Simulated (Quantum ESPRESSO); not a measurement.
# Band extrema and thermoelectric coefficients of CdSiN2 (invented, alpha-NaFeO2 type), part 3 of 7

Wanted: the gap, valleys, effective masses and constant-relaxation-time transport of CdSiN2 (invented, alpha-NaFeO2 type).

Quantum ESPRESSO 7.5; DFT PBE, scalar-relativistic, plane waves, GBRV ultrasoft pseudopotentials.

So far, gap on the ground-state mesh (eV): step 2 (a first look on a coarse mesh) 0.539; step 3 (relaxation) 0.972. The relaxed cell has a = 2.923, c = 16.657 Å (conventional setting).

### Step 4. Ground state

The self-consistent density of the unstrained cell, on which its band runs build.

scf.in

```
&CONTROL
  calculation = 'scf'
  prefix      = 'x'
  outdir      = './tmp'
  pseudo_dir  = './pseudo'
  tprnfor     = .true.
  tstress     = .true.
/
&SYSTEM
  ibrav       = 0
  nat         = 4
  ntyp        = 3
  ecutwfc     = 45.0
  ecutrho     = 270.0
  occupations = 'fixed'
  nbnd        = 15
/
&ELECTRONS
  conv_thr         = 1.0d-12
  mixing_beta      = 0.7
  electron_maxstep = 100
/
ATOMIC_SPECIES
 Cd    112.4140  Cd.upf
 Si     28.0850  Si.upf
 N      14.0070  N.upf
CELL_PARAMETERS angstrom
     1.461696236    0.843910716    5.552166746
    -1.461696236    0.843910716    5.552166746
     0.000000000   -1.687821430    5.552166746
ATOMIC_POSITIONS crystal
 Cd     0.000000000   0.000000000   0.000000000
 Si     0.500000000   0.500000000   0.500000000
 N      0.225328850   0.225328850   0.225328850
 N      0.774671150   0.774671150   0.774671150
K_POINTS automatic
 12 12 12 0 0 0
```

Started as:

```bash
$ OMP_NUM_THREADS=1 mpirun -n 4 pw.x -nk 4 -in scf.in > scf.out
```

The log of the run:

```text
[banner, memory and clock lines left out]
Program PWSCF v.7.5

     Message from routine setup:
     using ibrav=0 with symmetry is DISCOURAGED, use correct ibrav instead

     G-vector sticks info

     bravais-lattice index     =            0
     lattice parameter (alat)  =      10.9662  a.u.
     unit-cell volume          =     277.3090 (a.u.)^3
     number of atoms/cell      =            4
     number of atomic types    =            3
     number of electrons       =        26.00
     number of Kohn-Sham states=           15
     kinetic-energy cutoff     =      45.0000  Ry
     charge density cutoff     =     270.0000  Ry
     scf convergence threshold =      1.0E-12
     mixing beta               =       0.7000
     number of iterations used =            8  plain     mixing
     Exchange-correlation= SLA  PW   PBE  PBE
                           (   1   4   3   4   0   0   0)

     celldm(1)=  10.966160  celldm(2)=   0.000000  celldm(3)=   0.000000
     celldm(4)=   0.000000  celldm(5)=   0.000000  celldm(6)=   0.000000

     crystal axes: (cart. coord. in units of alat)
               a(1) = (   0.251884   0.145426   0.956768 )
               a(2) = (  -0.251884   0.145426   0.956768 )
               a(3) = (   0.000000  -0.290851   0.956768 )

     reciprocal axes: (cart. coord. in units 2 pi/alat)
               b(1) = (  1.985037  1.146062  0.348395 )
               b(2) = ( -1.985037  1.146062  0.348395 )
               b(3) = (  0.000000 -2.292123  0.348395 )

     PseudoPot. # 1 for Cd read from file:
     ./pseudo/Cd.upf
     Pseudo is Ultrasoft + core correction, Zval = 12.0
     Using radial grid of  889 points,  6 beta functions with:
                l(1) =   0
                l(2) =   0
                l(3) =   1
                l(4) =   1
                l(5) =   2
                l(6) =   2
     Q(r) pseudized with  6 coefficients,  rinner =    1.000   1.000   1.000
                                                       1.000   1.000

     PseudoPot. # 2 for Si read from file:
     ./pseudo/Si.upf
     Pseudo is Ultrasoft + core correction, Zval =  4.0
     Using radial grid of  899 points,  6 beta functions with:
                l(1) =   0
                l(2) =   0
                l(3) =   1
                l(4) =   1
                l(5) =   2
                l(6) =   2
     Q(r) pseudized with  8 coefficients,  rinner =    0.900   0.900   0.900
                                                       0.900   0.900

     PseudoPot. # 3 for N  read from file:
     ./pseudo/N.upf
     Pseudo is Ultrasoft + core correction, Zval =  5.0
     Using radial grid of  729 points,  4 beta functions with:
                l(1) =   0
                l(2) =   0
                l(3) =   1
                l(4) =   1
     Q(r) pseudized with  8 coefficients,  rinner =    0.900   0.900   0.900

     atomic species   valence    mass     pseudopotential
     Cd               12.00   112.41400     Cd( 1.00)
     Si                4.00    28.08500     Si( 1.00)
     N                 5.00    14.00700     N ( 1.00)

     12 Sym. Ops., with inversion, found

   Cartesian axes

     site n.     atom                  positions (alat units)
         1        Cd     tau(   1) = (   0.0000000   0.0000000   0.0000000  )
         2        Si     tau(   2) = (   0.0000000   0.0000000   1.4351525  )
         3        N      tau(   3) = (  -0.0000000   0.0000000   0.6467625  )
         4        N      tau(   4) = (  -0.0000000   0.0000000   2.2235424  )

     number of k points=   189

     Number of k-points >= 100: set verbosity='high' to print them.

     Dense  grid:    20761 G-vectors     FFT dimensions: (  60,  60,  60)

     Smooth grid:    11331 G-vectors     FFT dimensions: (  48,  48,  48)

     Initial potential from superposition of free atoms

     starting charge      25.4993, renormalised to      26.0000

     negative rho (up, down):  2.240E-02 0.000E+00
     Starting wfcs are   21 randomized atomic wfcs

     per-process dynamical memory:    49.8 Mb

     Self-consistent Calculation

     iteration #  1     ecut=    45.00 Ry     beta= 0.70
     Davidson diagonalization with overlap
     ethr =  1.00E-02,  avg # of iterations =  2.3

     negative rho (up, down):  2.190E-02 0.000E+00

     total energy              =    -164.30496026 Ry
     estimated scf accuracy    <       0.65114226 Ry

     iteration #  2     ecut=    45.00 Ry     beta= 0.70
     Davidson diagonalization with overlap
     ethr =  2.50E-03,  avg # of iterations =  3.2

     negative rho (up, down):  2.268E-02 0.000E+00

     total energy              =    -164.42140833 Ry
     estimated scf accuracy    <       1.03718653 Ry

     iteration #  3     ecut=    45.00 Ry     beta= 0.70
     Davidson diagonalization with overlap
     ethr =  2.50E-03,  avg # of iterations =  2.0

     negative rho (up, down):  2.264E-02 0.000E+00

     total energy              =    -164.61399820 Ry
     estimated scf accuracy    <       0.04356413 Ry

     iteration #  4     ecut=    45.00 Ry     beta= 0.70
     Davidson diagonalization with overlap
     ethr =  1.68E-04,  avg # of iterations =  2.1

     negative rho (up, down):  2.282E-02 0.000E+00

     total energy              =    -164.62410258 Ry
     estimated scf accuracy    <       0.00120059 Ry

     iteration #  5     ecut=    45.00 Ry     beta= 0.70
     Davidson diagonalization with overlap
     ethr =  4.62E-06,  avg # of iterations =  4.8

     negative rho (up, down):  2.283E-02 0.000E+00

     total energy              =    -164.62443707 Ry
     estimated scf accuracy    <       0.00056704 Ry

     iteration #  6     ecut=    45.00 Ry     beta= 0.70
     Davidson diagonalization with overlap
     ethr =  2.18E-06,  avg # of iterations =  2.1

     negative rho (up, down):  2.285E-02 0.000E+00

     total energy              =    -164.62445545 Ry
     estimated scf accuracy    <       0.00010116 Ry

     iteration #  7     ecut=    45.00 Ry     beta= 0.70
     Davidson diagonalization with overlap
     ethr =  3.89E-07,  avg # of iterations =  3.2

     negative rho (up, down):  2.288E-02 0.000E+00

     total energy              =    -164.62448669 Ry
     estimated scf accuracy    <       0.00000377 Ry

     iteration #  8     ecut=    45.00 Ry     beta= 0.70
     Davidson diagonalization with overlap
     ethr =  1.45E-08,  avg # of iterations =  5.2

     negative rho (up, down):  2.288E-02 0.000E+00

     total energy              =    -164.62449062 Ry
     estimated scf accuracy    <       0.00000304 Ry

     iteration #  9     ecut=    45.00 Ry     beta= 0.70
     Davidson diagonalization with overlap
     ethr =  1.17E-08,  avg # of iterations =  2.0

     negative rho (up, down):  2.288E-02 0.000E+00

     total energy              =    -164.62449113 Ry
     estimated scf accuracy    <       0.00000005 Ry

     iteration # 10     ecut=    45.00 Ry     beta= 0.70
     Davidson diagonalization with overlap
     ethr =  1.77E-10,  avg # of iterations =  6.1

     negative rho (up, down):  2.288E-02 0.000E+00

     total energy              =    -164.62449121 Ry
     estimated scf accuracy    <       0.00000001 Ry

     iteration # 11     ecut=    45.00 Ry     beta= 0.70
     Davidson diagonalization with overlap
     ethr =  5.54E-11,  avg # of iterations =  2.3

     negative rho (up, down):  2.288E-02 0.000E+00

     total energy              =    -164.62449121 Ry
     estimated scf accuracy    <          9.4E-10 Ry

     iteration # 12     ecut=    45.00 Ry     beta= 0.70
     Davidson diagonalization with overlap
     ethr =  3.63E-12,  avg # of iterations =  3.8

     negative rho (up, down):  2.288E-02 0.000E+00

     total energy              =    -164.62449121 Ry
     estimated scf accuracy    <          3.1E-11 Ry

     iteration # 13     ecut=    45.00 Ry     beta= 0.70
     Davidson diagonalization with overlap
     ethr =  1.21E-13,  avg # of iterations =  4.8

     negative rho (up, down):  2.288E-02 0.000E+00

     total energy              =    -164.62449121 Ry
     estimated scf accuracy    <          1.1E-11 Ry

     iteration # 14     ecut=    45.00 Ry     beta= 0.70
     Davidson diagonalization with overlap
     ethr =  1.00E-13,  avg # of iterations =  2.0

     negative rho (up, down):  2.288E-02 0.000E+00

     End of self-consistent calculation

     Number of k-points >= 100: set verbosity='high' to print the bands.

     highest occupied, lowest unoccupied level (ev):    12.6837   13.6554

!    total energy              =    -164.62449121 Ry
     estimated scf accuracy    <          4.2E-14 Ry

     The total energy is the sum of the following terms:
     one-electron contribution =      -3.68258559 Ry
     hartree contribution      =      26.38966749 Ry
     xc contribution           =     -54.79749401 Ry
     ewald contribution        =    -132.53407910 Ry

     convergence has been achieved in  14 iterations

     negative rho (up, down):  2.288E-02 0.000E+00

     Forces acting on atoms (cartesian axes, Ry/au):

     atom    1 type  1   force =    -0.00000000    0.00000000    0.00000000
     atom    2 type  2   force =     0.00000000    0.00000000    0.00000000
     atom    3 type  3   force =    -0.00000000    0.00000000    0.00003255
     atom    4 type  3   force =     0.00000000   -0.00000000   -0.00003255

     Total force =     0.000046     Total SCF correction =     0.000000

     Computing stress (Cartesian axis) and pressure

     negative rho (up, down):  2.288E-02 0.000E+00
          total   stress  (Ry/bohr**3)                   (kbar)     P=        2.67
   0.00000975  -0.00000000   0.00000000            1.43       -0.00        0.00
  -0.00000000   0.00000975  -0.00000000           -0.00        1.43       -0.00
   0.00000000  -0.00000000   0.00003499            0.00       -0.00        5.15

     XML data file, charge density, pseudopotentials, collected wavefunctions
```

It took 69 s on 4 MPI ranks of Arm Neoverse V2, shared host; peak memory 0.11 GiB; 4.6 min of CPU time.

At this level the gap is 0.97 eV on the k-mesh of the self-consistent run, which can miss the band edges.

### Step 5. Bands over the whole zone

Transport needs the bands over the whole zone. They are solved at fixed density on 12×12×12 points, with empty bands.

nscf.in, as its differences from scf.in of step 4:

```diff
@@ -1,3 +1,4 @@
 &CONTROL
-  calculation = 'scf'
+  verbosity = 'high'
+  calculation = 'nscf'
   prefix      = 'x'
@@ -5,6 +6,5 @@
   pseudo_dir  = './pseudo'
-  tprnfor     = .true.
-  tstress     = .true.
 /
 &SYSTEM
+  nbnd = 23
   ibrav       = 0
@@ -15,5 +15,6 @@
   occupations = 'fixed'
-  nbnd        = 15
 /
 &ELECTRONS
+  diago_full_acc = .true.
+  diago_thr_init = 1.0d-9
   conv_thr         = 1.0d-12
```

Started as:

```bash
$ OMP_NUM_THREADS=1 mpirun -n 4 pw.x -nk 4 -in nscf.in > nscf.out
```

The log of the run:

```text
[banner, memory and clock lines left out]
Program PWSCF v.7.5

     Atomic positions and unit cell read from directory:
     ./tmp/x.save/

     Message from routine setup:
     using ibrav=0 with symmetry is DISCOURAGED, use correct ibrav instead

     G-vector sticks info

     bravais-lattice index     =            0
     lattice parameter (alat)  =      10.9662  a.u.
     unit-cell volume          =     277.3090 (a.u.)^3
     number of atoms/cell      =            4
     number of atomic types    =            3
     number of electrons       =        26.00
     number of Kohn-Sham states=           23
     kinetic-energy cutoff     =      45.0000  Ry
     charge density cutoff     =     270.0000  Ry
     Exchange-correlation= SLA  PW   PBE  PBE
                           (   1   4   3   4   0   0   0)

     celldm(1)=  10.966160  celldm(2)=   0.000000  celldm(3)=   0.000000
     celldm(4)=   0.000000  celldm(5)=   0.000000  celldm(6)=   0.000000

     crystal axes: (cart. coord. in units of alat)
               a(1) = (   0.251884   0.145426   0.956768 )
               a(2) = (  -0.251884   0.145426   0.956768 )
               a(3) = (   0.000000  -0.290851   0.956768 )

     reciprocal axes: (cart. coord. in units 2 pi/alat)
               b(1) = (  1.985037  1.146062  0.348395 )
               b(2) = ( -1.985037  1.146062  0.348395 )
               b(3) = (  0.000000 -2.292123  0.348395 )

     PseudoPot. # 1 for Cd read from file:
     ./pseudo/Cd.upf
     Pseudo is Ultrasoft + core correction, Zval = 12.0
     Using radial grid of  889 points,  6 beta functions with:
                l(1) =   0
                l(2) =   0
                l(3) =   1
                l(4) =   1
                l(5) =   2
                l(6) =   2
     Q(r) pseudized with  6 coefficients,  rinner =    1.000   1.000   1.000
                                                       1.000   1.000

     PseudoPot. # 2 for Si read from file:
     ./pseudo/Si.upf
     Pseudo is Ultrasoft + core correction, Zval =  4.0
     Using radial grid of  899 points,  6 beta functions with:
                l(1) =   0
                l(2) =   0
                l(3) =   1
                l(4) =   1
                l(5) =   2
                l(6) =   2
     Q(r) pseudized with  8 coefficients,  rinner =    0.900   0.900   0.900
                                                       0.900   0.900

     PseudoPot. # 3 for N  read from file:
     ./pseudo/N.upf
     Pseudo is Ultrasoft + core correction, Zval =  5.0
     Using radial grid of  729 points,  4 beta functions with:
                l(1) =   0
                l(2) =   0
                l(3) =   1
                l(4) =   1
     Q(r) pseudized with  8 coefficients,  rinner =    0.900   0.900   0.900

     atomic species   valence    mass     pseudopotential
     Cd               12.00   112.41400     Cd( 1.00)
     Si                4.00    28.08500     Si( 1.00)
     N                 5.00    14.00700     N ( 1.00)

     12 Sym. Ops., with inversion, found

   Cartesian axes

     site n.     atom                  positions (alat units)
         1        Cd     tau(   1) = (   0.0000000   0.0000000   0.0000000  )
         2        Si     tau(   2) = (   0.0000000   0.0000000   1.4351525  )
         3        N      tau(   3) = (  -0.0000000   0.0000000   0.6467625  )
         4        N      tau(   4) = (  -0.0000000   0.0000000   2.2235424  )

   Crystallographic axes

     site n.     atom                  positions (cryst. coord.)
         1        Cd     tau(   1) = (  0.0000000  0.0000000  0.0000000  )
         2        Si     tau(   2) = (  0.5000000  0.5000000  0.5000000  )
         3        N      tau(   3) = (  0.2253289  0.2253289  0.2253289  )
         4        N      tau(   4) = (  0.7746712  0.7746712  0.7746712  )

     number of k points=   189
                       cart. coord. in units 2pi/alat
        k(    1) = (   0.0000000   0.0000000   0.0000000), wk =   0.0011574
        k(    2) = (   0.0000000  -0.1910103   0.0290329), wk =   0.0069444
        k(    3) = (   0.0000000  -0.3820205   0.0580658), wk =   0.0069444
        k(    4) = (   0.0000000  -0.5730308   0.0870988), wk =   0.0069444
        k(    5) = (   0.0000000  -0.7640411   0.1161317), wk =   0.0069444
        k(    6) = (   0.0000000  -0.9550513   0.1451646), wk =   0.0069444
        [...]

                       cryst. coord.
        k(    1) = (   0.0000000   0.0000000   0.0000000), wk =   0.0011574
        k(    2) = (  -0.0000000  -0.0000000   0.0833333), wk =   0.0069444
        k(    3) = (  -0.0000000  -0.0000000   0.1666667), wk =   0.0069444
        k(    4) = (  -0.0000000  -0.0000000   0.2500000), wk =   0.0069444
        k(    5) = (  -0.0000000  -0.0000000   0.3333333), wk =   0.0069444
        k(    6) = (   0.0000000   0.0000000   0.4166667), wk =   0.0069444
        [...]

     Dense  grid:    20761 G-vectors     FFT dimensions: (  60,  60,  60)

     Smooth grid:    11331 G-vectors     FFT dimensions: (  48,  48,  48)

     Dynamical RAM for                 wfc:       0.50 MB

     Dynamical RAM for     wfc (w. buffer):       0.50 MB

     Dynamical RAM for           str. fact:       0.95 MB

     Dynamical RAM for           local pot:       0.00 MB

     Dynamical RAM for          nlocal pot:       1.12 MB

     Dynamical RAM for                qrad:       3.96 MB

     Dynamical RAM for          rho,v,vnew:       5.89 MB

     Dynamical RAM for           G-vectors:       1.27 MB

     Dynamical RAM for          h,s,v(r/c):       0.10 MB

     Dynamical RAM for          <psi|beta>:       0.02 MB

     Dynamical RAM for                 psi:       0.99 MB

     Dynamical RAM for                hpsi:       0.99 MB

     Dynamical RAM for                spsi:       0.99 MB

     Dynamical RAM for      wfcinit/wfcrot:       1.00 MB

     Dynamical RAM for           addusdens:      15.13 MB

     The potential is recalculated from file :
     ./tmp/x.save/charge-density

     negative rho (up, down):  2.288E-02 0.000E+00
     Starting wfcs are   21 randomized atomic wfcs +    2 random wfcs

     Band Structure Calculation
     Davidson diagonalization with overlap

     Computing kpt #:     1  of    48 on this pool

     Computing kpt #:     2  of    48 on this pool

     Computing kpt #:     3  of    48 on this pool

     Computing kpt #:     4  of    48 on this pool

     Computing kpt #:     5  of    48 on this pool

     Computing kpt #:     6  of    48 on this pool

     Computing kpt #:     7  of    48 on this pool

     Computing kpt #:     8  of    48 on this pool

     Computing kpt #:     9  of    48 on this pool

     Computing kpt #:    10  of    48 on this pool

     Computing kpt #:    11  of    48 on this pool

     Computing kpt #:    12  of    48 on this pool

     Computing kpt #:    13  of    48 on this pool

     Computing kpt #:    14  of    48 on this pool

     Computing kpt #:    15  of    48 on this pool

     Computing kpt #:    16  of    48 on this pool

[...]
Computing kpt #:    41  of    48 on this pool

     Computing kpt #:    42  of    48 on this pool

     Computing kpt #:    43  of    48 on this pool

     Computing kpt #:    44  of    48 on this pool

     Computing kpt #:    45  of    48 on this pool

     Computing kpt #:    46  of    48 on this pool

     Computing kpt #:    47  of    48 on this pool

     Computing kpt #:    48  of    48 on this pool

     ethr =  1.00E-09,  avg # of iterations = 37.6

     End of band structure calculation

          k = 0.0000 0.0000 0.0000 (  1397 PWs)   bands (ev):

    -5.2053  -1.4755   3.1770   3.9932   3.9932   4.8540   4.8540   5.1018
    11.3542  11.4322  11.4322  11.9905  11.9905  13.6554  18.1656  19.3914
    21.9312  21.9312  23.9768  25.9100  25.9100  27.7743  29.4638

          k = 0.0000-0.1910 0.0290 (  1408 PWs)   bands (ev):

    -5.0807  -1.4200   3.2955   3.9590   4.0658   4.8076   4.8332   5.1954
    10.3457  11.1500  11.2823  11.9590  12.0937  14.0812  18.5686  19.3693
    22.1680  22.1840  23.7354  25.4332  26.0765  27.4535  29.1917

          k = 0.0000-0.3820 0.0581 (  1406 PWs)   bands (ev):

    -4.7133  -1.2637   3.5022   3.9641   4.2699   4.6612   4.7765   5.5252
     8.8210  10.1926  10.6500  12.1174  12.1401  14.6107  18.9875  19.6189
    22.7653  22.8804  23.2682  24.5779  26.3980  26.7673  26.9628

          k = 0.0000-0.5730 0.0871 (  1411 PWs)   bands (ev):

    -4.1253  -1.0455   3.4446   4.2082   4.4574   4.5613   4.7009   6.1602
     7.2174   9.1194  10.1649  11.9824  12.1077  14.9798  18.5587  20.2486
    22.1956  23.3174  23.8062  24.0323  25.5678  26.3524  26.7515

     [... levels at further points cut ...]
          k = 0.0000 0.0000-0.5226 (  1414 PWs)   bands (ev):

    -5.0565  -1.9850   3.4363   3.9943   3.9943   4.8612   4.8612   7.0906
     7.8885  11.2422  11.2422  12.1595  12.1595  16.2973  17.4989  18.8446
    22.3460  22.3460  24.2128  25.4854  25.4854  26.8196  29.8331

     highest occupied, lowest unoccupied level (ev):    12.6837   13.6554

     XML data file, pseudopotentials, collected wavefunctions
```

The job ended after 58 s (4 MPI ranks; peak memory 0.08 GiB).

This step gave:

* gap on the band mesh: 0.9717 eV

(Continued in part 4 of 7.)

[Launcher and loader lines and one remark on files are left out of these logs.]

[Logs are printed without paths, hosts, clocks, repeated set-up lines and the standing remarks that a program may print on its own settings, such as how far it seeks lower states.]

[Hosts, paths, dates, database ids (printed as entryN), source tags and the programs' standing remarks are cut or masked in the printed files.]
